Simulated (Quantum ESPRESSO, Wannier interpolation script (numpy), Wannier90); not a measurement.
# Berry curvature and Hall response of 1T FeS2 monolayer, part 3 of 3

Wanted: a Wannier model of 1T FeS2 monolayer with spin–orbit coupling, checked against the run, and its Hall response.

Quantum ESPRESSO and Wannier90; PBE, plane waves, spinors with spin–orbit coupling; Wannier interpolation.

So far. Step 3 (Relaxation): Over 8 geometries the lattice constant goes from 3.195 to 3.187 Å and the thickness between the outer atoms from 2.67 to 2.67 Å; the total force ends at 0.0042 eV/Å. Step 4 (Self-consistent run): The run ends ferromagnetic, in the typed pattern.

### Step 10. Sums over the zone

Level of this step: Wannier interpolation of PBE plane-wave DFT on spinors with spin-orbit coupling, PseudoDojo norm-conserving fully relativistic potentials; rigid bands, intrinsic parts; majority spin along the axis (Wannier interpolation script (numpy)).

Now the model is summed over the zone. Several meshes show the convergence; the finer ones use the symmetry of the state to skip equivalent points.

A script takes Wannier90's subspace and gauge as they are, with no iterations of its own, and reads the exact spin matrices. Pairs of states closer than 0.02 eV are damped in the spin and orbital sums (the key broadening serves the optics alone). Meshes are rounded to multiples of the Wannier mesh, and the results are averaged over the point group, which imposes its zeros and equalities. The cell holds 15.7 Å along the normal, vacuum included. Logs give S/cm of that cell; tables and results give the sheet's conductance, and components with a current or field along the normal have no meaning. The axis is that of the majority spin, which the programs print as a positive magnetization.

Contents of berry.in:

```
seed = w
model = wannier90
reduce_mesh = true
fermi_energy = -0.16828
temperature = 100
threads = 4
electrons = 20
moments = -0.000 -0.000 1.648  0.000 -0.000 0.032  0.000 -0.000 0.032
meshes = 60 60 1  125 125 1  190 190 1
outer_window = -15.4 22.56
frozen_window = -15.4 2.83
broadening = 0.1
plane = -0.5 -0.5 -0.0  1 0 0  0 1 0
plane_points = 61
node_window = 0.2
node_mesh = 14
```

Launch:

```bash
$ python berry.py berry.in
```

The log of the run:

```text
Wannier interpolation of Berry-phase quantities

 bands 94, functions 28, k-points 25 (5 5 1), neighbours 8
 states in the outer window: 76 to 93; frozen: 26 to 26
 subspace: Omega_I = 24.3949 A^2 [...]; least singular value of the projections 3.79e-01; [...]; share on the trial orbitals 0.9748
 total spread 33.5801 A^2
   n      centre (A)                     spread (A^2)
   1    0.0000    0.0000    7.8700     2.0963
   2    0.0000    0.0000    7.8700     2.1829
   3    0.0000    0.0000    7.8700     0.5860
   4    0.0000    0.0000    7.8700     0.6963
   5    0.0000    0.0000    7.8700     0.5961
   6    0.0000    0.0000    7.8700     0.6619
[...]
sums are averaged over 12 operations of the point group (6 with time reversal)
 Fermi level of the model for 20 electrons at 100 K: -0.1596 eV (+9 meV from the typed one)
 model ready after 1 s

 anomalous Hall conductivity at the Fermi level (S/cm)
   mesh            T = 0: yz          zx          xy    |  T: yz          zx          xy       seconds   points summed
   60   60    1          0.0         0.0       -86.8  |         0.0         0.0       -88.3       1.5      3600
  125  125    1          0.0         0.0       -86.9  |         0.0         0.0       -88.8       0.8      1625
  190  190    1          0.0         0.0       -86.1  |         0.0         0.0       -88.3       1.4      3500
 mesh 60 60 1: spin Hall z:xy x:yz y:zx      45.3      -3.7      -2.1; orbital    -601.8    -114.9    1002.9; Nernst   0.000   0.000   0.128
 mesh 125 125 1: spin Hall z:xy x:yz y:zx      45.5      -3.7      -2.1; orbital    -602.1    -115.0    1002.8; Nernst   0.000   0.000   0.128
 mesh 190 190 1: spin Hall z:xy x:yz y:zx      45.3      -3.7      -2.1; orbital    -602.3    -115.0    1002.5; Nernst   0.000   0.000   0.131
 largest part removed by the averaging on the shifted mesh 60 60 1 (noise of model and mesh): ahc 0, shc 0, ohc 1

 at the Fermi level, T = 100 K: states below 20.000, density of states 1.827 /eV a cell
 anomalous Nernst conductivity yz zx xy (A/(m K)):     0.000     0.000     0.131
 plasma energies xx yy zz (eV):    1.005    1.005    0.000
 spin moment of the model (muB):    0.000    0.000    1.852
 orbital moment about the atoms (muB):   0.0000   0.0000   0.0475
 spin Hall conductivity ((hbar/e) S/cm); rows current, columns field
   x       -16.1        0.0        0.0
             0.0       16.1       -3.7
             0.0        2.1        0.0
   y         0.0       16.1        3.7
            16.1        0.0        0.0
            -2.1        0.0        0.0
   z         0.0       45.3        0.0
           -45.3        0.0        0.0
             0.0        0.0        0.0
 orbital (atom-centred) Hall conductivity ((hbar/e) S/cm); rows current, columns field
   x       170.6        0.0        0.0
             0.0     -170.6     -115.0
             0.0    -1002.5        0.0
   y         0.0     -170.6      115.0
          -170.6        0.0        0.0
          1002.5        0.0        0.0
   z         0.0     -602.3        0.0
           602.3        0.0        0.0
             0.0        0.0        0.0
[...]
curvature map on 61 x 61 points: largest |Omega| x y z (A^2)        0.1        0.2       42.8

 touching points of neighbouring bands within 0.2 eV: 0 found (0 s; the search isn't exhaustive)
    k (fractional)              lower band  E-EF (eV)  Chern number

 done after 7 s
```

Run time: 7.5 s. Hardware: 4 threads of Intel Xeon Platinum 8488C (Sapphire Rapids), shared host; peak memory 0.19 GiB.

The model follows the run's bands within 1.5 eV of the Fermi energy to 13 meV r.m.s. and 58 meV at worst, inside the 50 and 400 meV that were set as limits.

On the meshes from coarse to fine the Hall conductance at 100 K reads -0.359, -0.361 and -0.359 e²/h. The last step changes it by under 1 %, so at the Fermi energy the sum has settled for this model.

On the meshes from coarse to fine the spin Hall component z:xy at 100 K reads 0.184, 0.185 and 0.184 (hbar/e) e²/h. The last step changes it by under 1 %, so at the Fermi energy the sum has settled for this model.

T = 100 K, mesh [190, 190, 1]. Table of anomalous Hall conductivity, xy by shift of the Fermi energy, zero at the neutral filling:

shift of the Fermi energy (eV), anomalous Hall conductivity, xy (e²/h) and a bar from the least value:
```
    -1.50       0.90 ####################
    -1.40       0.62 ##################
    -1.35       0.52 #################
    -1.25       0.39 ################
    -1.20       0.37 ################
    -1.10       0.43 ################
    -1.00       0.10 ##############
    -0.95       0.06 #############
    -0.85      -0.03 #############
    -0.75      -0.15 ############
    -0.70      -0.05 ############
    -0.60       0.41 ################
    -0.55       1.34 #######################
    -0.45       0.19 ##############
    -0.35      -0.07 ############
    -0.30      -0.12 ############
    -0.20      -0.18 ###########
    -0.10      -0.20 ###########
    -0.05      -0.27 ###########
     0.00      -0.36 ##########
     0.05      -0.49 #########
     0.10      -0.62 ########
     0.20       0.13 ##############
     0.30      -0.94 ######
     0.35      -1.68 
     0.45      -0.06 ############
     0.55       0.02 #############
     0.60       0.00 #############
     0.70       0.00 #############
     0.75       0.01 #############
     0.85       0.12 ##############
     0.95       0.01 #############
     1.00       0.00 #############
     1.10       0.01 #############
     1.20       2.27 ##############################
     1.25       0.06 #############
     1.35      -0.07 ############
     1.40      -0.33 ##########
     1.50      -0.39 ##########
```

T = 100 K, mesh [190, 190, 1]. Spin Hall conductivity, z:xy against shift of the Fermi energy, zero at the neutral filling:

```
shift of the Fermi energy (eV)  spin Hall conductivity, z:xy ((hbar/e) e²/h)
                         -1.50                                         0.387
                         -1.40                                         -0.06
                         -1.35                                        -0.106
                         -1.25                                        -0.069
                         -1.20                                        -0.041
                         -1.10                                        -0.009
                         -1.00                                        -0.022
                         -0.95                                        -0.018
                         -0.85                                         -0.02
                         -0.75                                        -0.042
                         -0.70                                        -0.059
                         -0.60                                        -0.201
                         -0.55                                         -0.51
                         -0.45                                        -0.121
                         -0.35                                        -0.028
                         -0.30                                        -0.013
                         -0.20                                         0.022
                         -0.10                                         0.095
                         -0.05                                          0.13
                          0.00                                         0.184
                          0.05                                         0.269
                          0.10                                         0.356
                          0.20                                         0.089
                          0.30                                        -0.456
                          0.35                                        -0.795
                          0.45                                        -0.019
                          0.55                                         0.001
                          0.60                                        -0.009
                          0.70                                        -0.011
                          0.75                                        -0.012
                          0.85                                        -0.057
                          0.95                                        -0.012
                          1.00                                        -0.008
                          1.10                                        -0.014
                          1.20                                        -0.128
                          1.25                                        -0.021
                          1.35                                         0.001
                          1.40                                         0.021
                          1.50                                         0.049
```

Sign(Ω) log10(1 + |Ω|/Å²), Ω along z of the filled states over k along [1.0, 0.0, 0.0] and k along [0.0, 1.0, 0.0].

Ten even steps from '_' (-0.55) to '@' (1.25), each cell a mean:
```
------------::....::------------::::----::______::----::::--
----------------------------------::----::::......::::--::::
----------------------------------------::::::::::::::::----
----------------------------------------::::::::::::::::::--
::--------------------------------------::____..::::::..__..
__::------------::----------::------------..____..::::..____
..::------------::::--------::::------------::....::::::....
------------------------------------------------------------
----------------------**######++----------------------------
----------------------##@@@@@@@@##==------------------::::::
--------------::::::--**@@######@@##==--::::----------------
----------------::::--==##@@######@@**--::::::--------------
::::::------------------==##@@@@@@@@##----------------------
----------------------------++######**----------------------
------------------------------------------------------------
....::::::....::------------::::--------::::------------::..
____..::::..____..------------::----------::------------::__
..__..::::::..____::--------------------------------------::
--::::::::::::::::::----------------------------------------
----::::::::::::::::----------------------------------------
::::--::::......::::----::----------------------------------
--::::----::______::----::::------------::....::------------
```
Columns: k along [1.0, 0.0, 0.0] from -0.5 to 0.5; rows upwards: k along [0.0, 1.0, 0.0] from -0.5 to 0.5.

### Step 11. Size in conductance quanta

The log gives -88.3 S/cm for a cell 15.74 Å high. A sheet's conductance is that value times the height: -88.3 S/cm × 15.74×10⁻⁸ cm = -1.390×10⁻⁵ S. One quantum is e²/h = 3.874×10⁻⁵ S, so the sheet carries -0.359 e²/h, whatever the vacuum.

### Step 12. Summary of results

- state: ferromagnetic
- anomalous Hall conductivity at 100 K, σ_xy: -0.359 e²/h
- anomalous Nernst conductivity at 100 K: 0.21 nA/K, in doubt
- spin Hall conductivity z:xy (spin:current,field) at 100 K: 0.184 (hbar/e) e²/h
- Wannier functions: 28, miss along the path 13 meV r.m.s. near the Fermi energy

At 100 K the intrinsic Hall conductivity of the sheet is -0.359 e²/h. The spin Hall conductivity z:xy is 0.184 (hbar/e) e²/h. In doubt: the Nernst value (not checked against a second model). A shift of the Fermi energy by ±0.1 eV moves the largest component between -0.624 and -0.204 e²/h, so doping, disorder or another functional can change it much. The curvature on the map reaches about 43 Å². In the results only the spin Hall component with the spin along the moments is given; where spin–orbit splittings are small, it also hangs on the damping of close pairs (0.02 eV here). Only the intrinsic part is computed; wherever there are carriers, scattering adds side-jump and skew parts of either sign. The typed magnetic state was kept; it was not shown to be the lowest, and a real sample may order otherwise.

[Logs and program files are shortened in this print: banners, set-up blocks, solver, clock and traceback lines can be left out without a mark of their own.]

[Logs are printed without paths, hosts, clocks, repeated set-up lines and the standing remarks that a program may print on its own settings, such as how far it seeks lower states.]

[Hosts, paths, dates, database ids (printed as entryN), source tags and the programs' standing remarks are cut or masked in the printed files.]

[Where a cell is said to come from a database of computed structures, the database is the Materials Project.]

[Lattice constants of own cells that a recipe calls measured were typed without a cited source.]

[This study's Quantum ESPRESSO runs used version 7.5.]
